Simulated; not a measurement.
# Simulated STM of Ti2NO2 MXene, 3 layers, AB, part 2 of 3

What would an STM show on Ti2NO2 MXene, 3 layers, AB at several biases?

Plane-wave DFT, LDA, built-in PAW (the session's first sound run).

So far. Step 2 (Relaxation): The lattice constant a goes from 3.029 to 2.940 Å.

## 3. Band densities for the images

This step: plane-wave DFT, LDA, built-in PAW; Tersoff-Hamann images.

In the Tersoff-Hamann model the current follows the density of the states between the Fermi level and the bias, at the tip's place. That density is a faint tail, so the mesh is dense, empty bands are added and converged tightly, and narrow windows give the spectrum.

The cell differs from the one that the last finished run ended in (c 70.848 → 35.595 Å).

The input, input.yaml:

```yaml
crystal:
  lattice:
    - [2.9402275006, 0.0, 0.0]
    - [-1.4701137503, 2.5463117085, 0.0]
    - [0.0, 0.0, 35.5951799332]
  atoms:
    - { symbol: O, position: [0.3333333333, 0.6666666667, 0.2387963768] }
    - { symbol: Ti, position: [0.6666666667, 0.3333333333, 0.2650326511] }
    - { symbol: "N", position: [0.0, 0.0, 0.2999587063] }
    - { symbol: Ti, position: [0.3333333333, 0.6666666667, 0.3348855123] }
    - { symbol: O, position: [0.6666666667, 0.3333333333, 0.3611448915] }
    - { symbol: O, position: [0.6666666667, 0.3333333333, 0.4444886752] }
    - { symbol: Ti, position: [0.0, 0.0, 0.4707390439] }
    - { symbol: "N", position: [0.3333333333, 0.6666666667, 0.5056586216] }
    - { symbol: Ti, position: [0.6666666667, 0.3333333333, 0.5405820709] }
    - { symbol: O, position: [0.0, 0.0, 0.566849071] }
    - { symbol: O, position: [0.3333333333, 0.6666666667, 0.6388541012] }
    - { symbol: Ti, position: [0.6666666667, 0.3333333333, 0.6651245825] }
    - { symbol: "N", position: [0.0, 0.0, 0.7000498408] }
    - { symbol: Ti, position: [0.3333333333, 0.6666666667, 0.734971025] }
    - { symbol: O, position: [0.6666666667, 0.3333333333, 0.7612036232] }
kpoints:
  mp_grid: { grid: [24, 24, 1] }
hamiltonian:
  xc: lda
scf:
  occupations: { method: fermi_dirac, width: 0.05 }
  convergence: { dr2_threshold: 1.0e-09 }
  n_extra_bands: 24
efield:
  axis: 3
  dipole_correction: true
  ramp_position: 0.97
  ramp_width: 0.06
output:
  band_densities:
    - { e_range: [-1.2, 0] }
    - { e_range: [-2.0, 0] }
    - { e_range: [-2.8, 0] }
    - { e_range: [0, 1.2] }
    - { e_range: [0, 2.0] }
    - { e_range: [0, 2.8] }
    - { e_range: [-3.0, -2.8] }
    - { e_range: [-2.8, -2.6] }
    - { e_range: [-2.6, -2.4] }
    - { e_range: [-2.4, -2.2] }
    - { e_range: [-2.2, -2.0] }
    - { e_range: [-2.0, -1.8] }
    - { e_range: [-1.8, -1.6] }
    - { e_range: [-1.6, -1.4] }
    - { e_range: [-1.4, -1.2] }
    - { e_range: [-1.2, -1.0] }
    - { e_range: [-1.0, -0.8] }
    - { e_range: [-0.8, -0.6] }
    - { e_range: [-0.6, -0.4] }
    - { e_range: [-0.4, -0.2] }
    - { e_range: [-0.2, 0.0] }
    - { e_range: [0.0, 0.2] }
    - { e_range: [0.2, 0.4] }
    - { e_range: [0.4, 0.6] }
    - { e_range: [0.6, 0.8] }
    - { e_range: [0.8, 1.0] }
    - { e_range: [1.0, 1.2] }
    - { e_range: [1.2, 1.4] }
    - { e_range: [1.4, 1.6] }
    - { e_range: [1.6, 1.8] }
    - { e_range: [1.8, 2.0] }
    - { e_range: [2.0, 2.2] }
    - { e_range: [2.2, 2.4] }
    - { e_range: [2.4, 2.6] }
    - { e_range: [2.6, 2.8] }
    - { e_range: [2.8, 3.0] }
  band_residual_tolerance: 0.0001
  dos: { projected: true, e_range: [-5, 4] }
  write_potential: true
  write_density: true
  volumetric_format: npy
```

On the command line:

```bash
dft run input.yaml --threads 4 --pin off --max-ram 6144MiB --backend cpu --events-out ev --progress --plain --runs-dir out
```

Numbers of over 12 decimals in the logs are rounded to 6 here.

Log:

```text
[...]
Crystal: 15 atoms, lattice volume = 266.492 Å³
Basis set: ecut = 420 eV, 5135 PW (Γ)
Bands: 86, of which v1, the nominal top of the filled ones, is band 62 counted from 1 (61 counted from 0)
Symmetry: 6 space group operations
[...]
k-points: 61 of 576 (time reversal used)
[...]
SCF iter   1: F=—  HF=-19178.216252 eV  |F-HF|=—  |Δ(HF+E_count)|=         —  Δρ=1.32e-2  dr2=1.02e0  ethr=1.77e-3  p=-0.001 e·Å  D=-4.00e-4 V/Å  ΔV_dip=0.01 eV  dr2_dipole=7.18e-2  V_vac-E_F(+/−)=5.60/5.59 eV  ⟨swp⟩=6.7  Hψ=22115  notcnv=0  defer=372
efield: sawtooth ramp at fractional position 0.9700 (set: `efield.ramp_position`, or a place that a band, a saddle search or an elastic batch's reference lends), width 0.0600; the density the first Hamiltonian is built on has a dipole p = -0.001 e·Å; the dipole correction subtracts the counter field D = -4.00e-4 V/Å, which shifts the + side's vacuum level by +0.01 eV against the − side's; the planar-averaged density in the ramp window peaks in size at 1.8e-6 e/Å³
[...]
SCF iter   2: F=—  HF=-19178.120888 eV  |F-HF|=—  |Δ(HF+E_count)|=   9.54e-2  Δρ=8.59e-3  dr2=1.54e-1  ethr=8.25e-4  p=0.001 e·Å  D=6.04e-4 V/Å  ΔV_dip=-0.02 eV  dr2_dipole=6.99e-5  V_vac-E_F(+/−)=6.15/6.17 eV  ⟨swp⟩=2.5  Hψ=8988  notcnv=0  defer=587
[...]
SCF iter  10: F=-19178.085712 eV  HF=-19178.085712 eV  |F-HF|=2.04e-10  |Δ(HF+E_count)|=   4.18e-9  Δρ=4.61e-7  dr2=8.37e-10  ethr=1.00e-12  p=0.000 e·Å  D=3.71e-5 V/Å  ΔV_dip=-0.00 eV  dr2_dipole=2.84e-11  V_vac-E_F(+/−)=6.08/6.08 eV  ⟨swp⟩=17.3  Hψ=23694  notcnv=0
SCF 1 converged in 10 iterations: F = -19178.085712 eV  dr2 = 8.37e-10
[...]
NSCF: frozen V_eff on 61 k-points
efield: sawtooth ramp at fractional position 0.9700 (kept from the solve that this one continues, or follows in the run), width 0.0600; the density the first Hamiltonian is built on has a dipole p = 0.000 e·Å; the dipole correction subtracts the counter field D = 3.71e-5 V/Å, which shifts the + side's vacuum level by -0.00 eV against the − side's; the planar-averaged density in the ramp window peaks in size at 3.4e-6 e/Å³
[...]
SCF converged after 10 iterations
Free energy (F): -19178.085712 eV
[...]
Internal energy: -19178.004851 eV  (E = F + TS)
E sigma→0 (E₀):  -19178.045282 eV
Entropy (-TS):   -0.080861 eV (-5.391 meV/atom)
Fermi energy:    4.619022 eV
Dipole field:    D = 0.000043 V/Å  (p = 0.000064 e·Å, saw-weighted, corrected)
Work function:   Φ+ = 6.0770 eV   Φ− = 6.0787 eV
Levels:          The Fermi level and band energies are counted from a zero that moves with the ramp; work functions are not
[...]
--- Band table (eV; the first three rows and the last of 61) ---
  k-point 0: bands = [... 58 lower, 2.3519, 2.3519, 4.6412, 4.6412, 4.6442, 4.6442, 4.6486, 4.6486, ... 20 higher]
  k-point 1: bands = [... 58 lower, 2.2676, 2.2781, 4.6879, 4.6919, 4.6975, 4.7211, 4.7243, 4.7287, ... 20 higher]
  k-point 2: bands = [... 58 lower, 2.0900, 2.1940, 4.7389, 4.7450, 4.7530, 4.9213, 4.9245, 4.9283, ... 20 higher]
  k-point 60: bands = [... 58 lower, 0.7620, 0.9751, 5.2603, 5.2620, 5.2621, 5.6068, 5.6772, 5.6786, ... 20 higher]
--- Band densities, each state counted as filled ---
  window                                       electrons  max residual (eV)  cut levels
  e_range: [-1.2, 0]                            3.010417             4.0e-6           0
  e_range: [-2, 0]                              3.010417             4.0e-6           0
  e_range: [-2.8, 0]                            4.784722             4.0e-6           0
  e_range: [0, 1.2]                            10.166667             5.0e-5           0
  e_range: [0, 2]                              23.093750             5.0e-5           0
  e_range: [0, 2.8]                            32.989583             2.9e-6           0
  e_range: [-3, -2.8]                           0.586806             2.7e-6           0
  e_range: [-2.8, -2.6]                         0.854167             2.7e-6           0
  e_range: [-2.6, -2.4]                         0.711806             2.7e-6           0
  e_range: [-2.4, -2.2]                         0.208333             2.8e-6           0
  e_range: [-2.2, -2]                           0.000000                  -           0
  e_range: [-2, -1.8]                           0.000000                  -           0
  e_range: [-1.8, -1.6]                         0.000000                  -           0
  e_range: [-1.6, -1.4]                         0.000000                  -           0
  e_range: [-1.4, -1.2]                         0.000000                  -           0
  e_range: [-1.2, -1]                           0.000000                  -           0
  e_range: [-1, -0.8]                           0.000000                  -           0
  e_range: [-0.8, -0.6]                         0.000000                  -           0
  e_range: [-0.6, -0.4]                         0.208333             2.5e-6           0
  e_range: [-0.4, -0.2]                         1.052083             2.6e-6           0
  e_range: [-0.2, 0]                            1.750000             4.0e-6           0
  e_range: [0, 0.2]                             2.041667             5.0e-5           0
  e_range: [0.2, 0.4]                           0.833333             4.4e-5           0
  e_range: [0.4, 0.6]                           0.750000             4.4e-5           0
  e_range: [0.6, 0.8]                           0.836806             3.4e-5           0
  e_range: [0.8, 1]                             1.097222             3.2e-5           0
  e_range: [1, 1.2]                             4.607639             3.2e-5           0
  e_range: [1.2, 1.4]                           3.520833             3.1e-5           0
  e_range: [1.4, 1.6]                           2.708333             3.2e-5           0
  e_range: [1.6, 1.8]                           2.697917             3.5e-5           0
  e_range: [1.8, 2]                             4.000000             3.3e-5           0
  e_range: [2, 2.2]                             9.343750             2.6e-5           0
  e_range: [2.2, 2.4]                           0.524306             3.4e-5           0
  e_range: [2.4, 2.6]                           0.027778             7.2e-7           0
  e_range: [2.6, 2.8]                           0.000000                  -           0
  e_range: [2.8, 3]                             0.000000                  -           0
```

Elapsed: 3.7 min, on 4 threads of Arm Neoverse N1, shared host; peak memory 1.7 GiB; 15 min of CPU time.

Reading the cycles: dr2 is the Hartree energy of the density residual (eV), the measure of convergence; HF is the Harris–Foulkes estimate of the energy, which meets the free energy F at convergence.

This step gave:

```
energy at zero smearing   : -19178.0453 eV
work function, upper face : 6.077 eV
dipole along the normal   : 6.38e-5 e·Å
decay constant at -1.2 V  : 1.492 Å⁻¹
decay constant at -2 V    : 1.492 Å⁻¹
decay constant at -2.8 V  : 1.509 Å⁻¹
decay constant at +1.2 V  : 1.318 Å⁻¹
decay constant at +2 V    : 1.236 Å⁻¹
decay constant at +2.8 V  : 1.205 Å⁻¹
```

Tip height over the top atom over a1 and a2. Constant current at the density 9.918e-06 e/Å^3, sample bias +1.2 V.

Values in Å, 12 rows by 16 columns, each cell a mean:
```
2.962 2.965 2.970 2.977 2.987 2.994 2.999 3.002 3.001 2.998 2.992 2.984 2.975 2.969 2.964 2.962
2.970 2.973 2.976 2.981 2.987 2.991 2.994 2.994 2.993 2.989 2.984 2.980 2.974 2.971 2.969 2.969
2.982 2.983 2.984 2.986 2.989 2.990 2.991 2.990 2.989 2.987 2.985 2.983 2.982 2.982 2.981 2.981
2.996 2.994 2.992 2.991 2.990 2.990 2.990 2.990 2.991 2.993 2.995 2.997 2.999 3.000 3.000 2.998
3.005 3.000 2.995 2.992 2.990 2.990 2.991 2.994 2.999 3.004 3.009 3.013 3.017 3.017 3.015 3.011
3.010 3.002 2.995 2.991 2.990 2.991 2.995 3.001 3.010 3.018 3.025 3.030 3.032 3.031 3.026 3.019
3.007 2.998 2.990 2.987 2.988 2.993 3.001 3.011 3.023 3.033 3.040 3.044 3.043 3.038 3.030 3.020
2.999 2.989 2.984 2.982 2.987 2.996 3.007 3.019 3.033 3.041 3.046 3.048 3.043 3.036 3.025 3.012
2.987 2.979 2.976 2.978 2.987 2.998 3.011 3.024 3.037 3.044 3.046 3.044 3.037 3.026 3.013 3.000
2.973 2.969 2.969 2.975 2.987 3.000 3.013 3.024 3.034 3.038 3.037 3.032 3.021 3.009 2.996 2.983
2.964 2.963 2.967 2.974 2.987 2.999 3.010 3.019 3.026 3.027 3.023 3.015 3.003 2.991 2.980 2.970
2.960 2.961 2.967 2.975 2.987 2.997 3.006 3.012 3.015 3.012 3.007 2.999 2.987 2.977 2.968 2.962
```
Columns: a1 from 0 to 0.95; rows upwards: a2 from 0 to 0.95.

Tip height over the top atom over a1 and a2. Constant current at the density 1.785e-07 e/Å^3, sample bias +2 V.

Ten even steps from '_' (4.994 Å) to '@' (5.012 Å):
```
________....::::--------::::....________
________....::::::::::::::....__________
______........::::::::........__________
..............::::::....................
............::::::::..............::::..
::::::....::::::::::....::::::::::::::::
--::::::::::::::::::::::::--------------
----::::::::::::::::::----==++++++++++==
----::::::::::::::::----++++********++++
==--::::......::::--==++**##########**++
----::........::----++**##%%%%%%%%##**++
--::::......::::--++**##%%@@@@@@%%##**++
--::........::--==++##%%@@@@@@@@%%##++==
::..........::--++**##%%@@@@@@%%##**++--
....____....::--++**##%%@@@@%%##**++--::
..______....::--++**##%%%%%%##**++--::..
________..::::--++**########**++--::::..
________..::::--++++******++++--::::..__
________....::--==++++++++==--::....____
________....::------==------::....______
```
Columns: a1 from 0 to 0.95; rows upwards: a2 from 0 to 0.95.

Tip height over the top atom over a1 and a2. Constant current at the density 8.235e-06 e/Å^3, sample bias -2.8 V.

Ten even steps from '_' (2.89 Å) to '@' (3.09 Å):
```
========================================
======--------------------------========
====------::::::::::::::::------========
====----::..............::----====++++++
++==--::....________....::--==++++++++++
++==--::..__________..::--==++++******++
++==--::..________..::--==++****####****
++==--::..______..::--==++**##########**
++==--::..____..::--==++**##%%%%%%%%##**
++==--::......::--==++**##%%%%@@%%%%##**
++==--::....::--==++**##%%@@@@@@@@%%##**
++==--::::::--==++**##%%@@@@@@@@@@%%##**
++==--------==++**##%%@@@@@@@@@@@@%%##**
++==------==++**##%%%%@@@@@@@@@@%%%%##**
++==----==++++**##%%@@@@@@@@@@@@%%##**++
==========++**####%%%%@@@@@@%%%%####**++
========++++**####%%%%%%%%%%%%####**++++
========++++****##############****++++==
========++++++****************++++++====
==========++++++++++++++++++++++========
```
Columns: a1 from 0 to 0.95; rows upwards: a2 from 0 to 0.95.

Tip height over the top atom over a1 and a2. Constant current at the density 1.094e-08 e/Å^3, sample bias -2 V.

Ten even steps from '0' (4.953 Å) to '9' (5.024 Å):
```
99887655444455678899
98876543333345678899
88765432222345678899
87653211011235678888
76542100001245678888
65431000001345678887
65321000012356788887
54320000023457888887
54321001234567888876
54321112345678999876
54332233456789999876
55443445567899999876
65555556778999999877
66666667889999999887
77777778889999998887
88888888889999988888
88888888888888888888
99998888877777888889
99998877766667778899
99988766555556678899
```
Columns: a1 from 0 to 0.95; rows upwards: a2 from 0 to 0.95.

Density over a1 and a2. Constant height 5 Å over the top atom, sample bias -2 V.

Values in units of 1e-8 e/Å³, 12 rows by 16 columns, each cell a mean:
```
1.2 1.1 1.1 1.1 1.1 1.1 1.0 1.0 1.0 1.0 1.1 1.1 1.1 1.1 1.2 1.2
1.1 1.1 1.1 1.1 1.0 1.0 1.0 1.0 1.0 1.0 1.1 1.1 1.1 1.1 1.1 1.2
1.1 1.1 1.1 1.0 1.0 1.0 1.0 1.0 1.0 1.0 1.1 1.1 1.1 1.1 1.1 1.1
1.1 1.1 1.0 1.0 1.0 1.0 1.0 1.0 1.0 1.0 1.1 1.1 1.1 1.1 1.1 1.1
1.1 1.0 1.0 1.0 1.0 1.0 1.0 1.0 1.0 1.1 1.1 1.1 1.1 1.1 1.1 1.1
1.1 1.0 1.0 1.0 1.0 1.0 1.0 1.0 1.1 1.1 1.1 1.1 1.2 1.1 1.1 1.1
1.1 1.0 1.0 1.0 1.0 1.0 1.1 1.1 1.1 1.1 1.2 1.2 1.2 1.1 1.1 1.1
1.1 1.1 1.1 1.1 1.1 1.1 1.1 1.1 1.1 1.2 1.2 1.2 1.2 1.1 1.1 1.1
1.1 1.1 1.1 1.1 1.1 1.1 1.1 1.1 1.2 1.2 1.2 1.2 1.2 1.1 1.1 1.1
1.1 1.1 1.1 1.1 1.1 1.1 1.1 1.1 1.1 1.1 1.1 1.1 1.1 1.1 1.1 1.1
1.2 1.2 1.2 1.1 1.1 1.1 1.1 1.1 1.1 1.1 1.1 1.1 1.1 1.1 1.1 1.1
1.2 1.2 1.2 1.1 1.1 1.1 1.1 1.1 1.1 1.1 1.1 1.1 1.1 1.1 1.1 1.2
```
Columns: a1 from 0 to 0.95; rows upwards: a2 from 0 to 0.95.

Local density of states 4 A over the top atom against energy, zero at the Fermi level; values in e/(Å³ eV):

| energy (eV) | mean over the cell | over O (atom 15) | over Ti (atom 14) | over N (atom 13) |
| --- | --- | --- | --- | --- |
| -2.90 | 9.5e-8 | 1.1e-7 | 8.7e-8 | 8.9e-8 |
| -2.50 | 4.6e-7 | 5.0e-7 | 4.4e-7 | 4.4e-7 |
| -2.10 | 0 | 0 | 0 | 0 |
| -1.70 | 0 | 0 | 0 | 0 |
| -1.30 | 0 | 0 | 0 | 0 |
| -0.90 | 0 | 0 | 0 | 0 |
| -0.50 | 4.4e-8 | 6.5e-8 | 1.3e-8 | 5.5e-8 |
| -0.10 | 6.9e-7 | 7.6e-7 | 5.8e-7 | 7.2e-7 |
| 0.10 | 3.9e-7 | 4.1e-7 | 3.7e-7 | 4.0e-7 |
| 0.50 | 3.0e-7 | 3.0e-7 | 3.1e-7 | 3.0e-7 |
| 0.90 | 7.6e-7 | 8.1e-7 | 7.3e-7 | 7.4e-7 |
| 1.30 | 1.0e-6 | 1.0e-6 | 9.9e-7 | 1.0e-6 |
| 1.70 | 3.1e-6 | 3.4e-6 | 3.0e-6 | 3.0e-6 |
| 2.10 | 1.2e-6 | 1.6e-6 | 9.4e-7 | 9.1e-7 |
| 2.50 | 1.5e-7 | 1.5e-7 | 1.4e-7 | 1.5e-7 |
| 2.90 | 0 | 0 | 0 | 0 |

States from -1.2 to 0 eV. Planar mean of the window's density against height over the top atom:

| height over the top atom (Å) | planar mean of the window's density (e/Å³) |
| --- | --- |
| 1.50 | 4.6e-4 |
| 1.75 | 2.1e-4 |
| 2.00 | 9.4e-5 |
| 2.25 | 4.3e-5 |
| 2.50 | 2.0e-5 |
| 2.75 | 9.2e-6 |
| 3.00 | 4.3e-6 |
| 3.25 | 2.0e-6 |
| 3.50 | 9.3e-7 |
| 3.75 | 4.4e-7 |
| 4.00 | 2.1e-7 |
| 4.25 | 9.9e-8 |
| 4.50 | 4.7e-8 |
| 4.75 | 2.3e-8 |
| 5.00 | 1.1e-8 |
| 5.25 | 5.3e-9 |
| 5.50 | 2.6e-9 |
| 5.75 | 1.3e-9 |
| 6.00 | 6.1e-10 |
| 6.25 | 3.0e-10 |
| 6.50 | 1.5e-10 |
| 6.75 | 7.3e-11 |

Projected DOS per atom over height of the atomic layer and energy from the Fermi level. Layers: O Ti N Ti O O Ti N Ti O O Ti N Ti O from below.

Ten even steps from '0' (0.0 states/eV) to '9' (4.4 states/eV), each cell a mean:
```
010100101001010
140411404114041
000000000000000
000000000000000
091900919009190
040400404004040
070700707007070
010100202002020
010100101001010
020200202002020
000000000001000
000000000000000
000000000000000
000000000000000
000000000000000
000000000000000
001000010000100
101011010110101
202022020220202
302022010330202
300033000330004
200033001331002
```
Columns: height of the atomic layer (Å) from 8.5 to 27.1 (not evenly spaced); rows upwards: energy from the Fermi level (eV) from -4.97 to 3.85.

Band density in the ca plane at fractional y = 0.667, with atoms of O and Ti and N within 0.2 Å of it.

Ten steps, logarithmic in the rise over the least value, from '0' (0.00 Å⁻³) to '9' (0.22 Å⁻³), each cell a mean:
```
00000000000000000001134543333333212110123333
00000000000000000001135642233332212110123333
00000000000000000011223444334454322100012234
00000000000000000024554234445687643100000124
00000000000000000136888423457899853200000124
00000000000000000136988423457999853200000123
00000000000000000024655333445788643100000124
00000000000000000012233344444455332100011234
```
Columns run along c (16.0 Å, from fractional 0.03 to 0.48 of the cell), rows up along a (2.9 Å). Atoms in or near the plane, at fractional coordinates: O at (0.24, 0.33), Ti at (0.33, 0.33).

Band density in the ca plane at fractional y = 0.667, with atoms of O and Ti and N within 0.2 Å of it.

Ten steps, logarithmic in the rise over the least value, from '0' (0.00 Å⁻³) to '9' (0.23 Å⁻³), each cell a mean:
```
34554455533332101235542333332112100000000000
24554455533332101235542333332112100000000000
34443334443211112223444334454322100000000000
34333433432100124554234445687542100000000000
34334543432000136887323457999753100000000000
34334543432000136987423457999753100000000000
34333433432000124654234445787542100000000000
34433334442211112223344334454322100000000000
```
Columns run along c (16.0 Å, from fractional 0.46 to 0.91 of the cell), rows up along a (2.9 Å). Atoms in or near the plane, at fractional coordinates: N at (0.51, 0.33), O at (0.64, 0.33), Ti at (0.73, 0.33).

Band density in the ca plane at fractional y = 0.667, with atoms of O and Ti and N within 0.2 Å of it.

Ten steps, logarithmic in the rise over the least value, from '0' (0.00 Å⁻³) to '9' (0.29 Å⁻³), each cell a mean:
```
54444433233321012343355444553343210112454444
54444433233321012443355444553343210112454444
34444444433210001233344444443332111233334444
33344567754210000012345666543211012467643344
52345689875310000002357988753200013699962334
52345689975310000002357989753200013799962334
32344567754210000012345777543210012577642344
34444445433210001223344444443322111234334444
```
Columns run along c (16.0 Å, from fractional 0.26 to 0.71 of the cell), rows up along a (2.9 Å). Atoms in or near the plane, at fractional coordinates: Ti at (0.33, 0.33), N at (0.51, 0.33), O at (0.64, 0.33).

By hand: a state at energy E under a flat barrier decays with κ = 0.512 √(barrier in eV) Å⁻¹. For the window at +1.2 V the mean barrier is 6.08 − (+0.60) = 5.48 eV, so κ = 1.20 Å⁻¹ for states at the zone centre; the fit gives 1.32 Å⁻¹. It is larger, as for states with momentum along the surface, which decay faster.

Over the biases and setpoints the corrugation runs from 0.0099 to 0.28 Å.

(Continued in part 3 of 3.)

[Logs are printed without paths, hosts, clocks, repeated set-up lines and the standing remarks that a program may print on its own settings, such as how far it seeks lower states.]

[Hosts, paths, dates, database ids (printed as entryN), source tags and the programs' standing remarks are cut or masked in the printed files.]
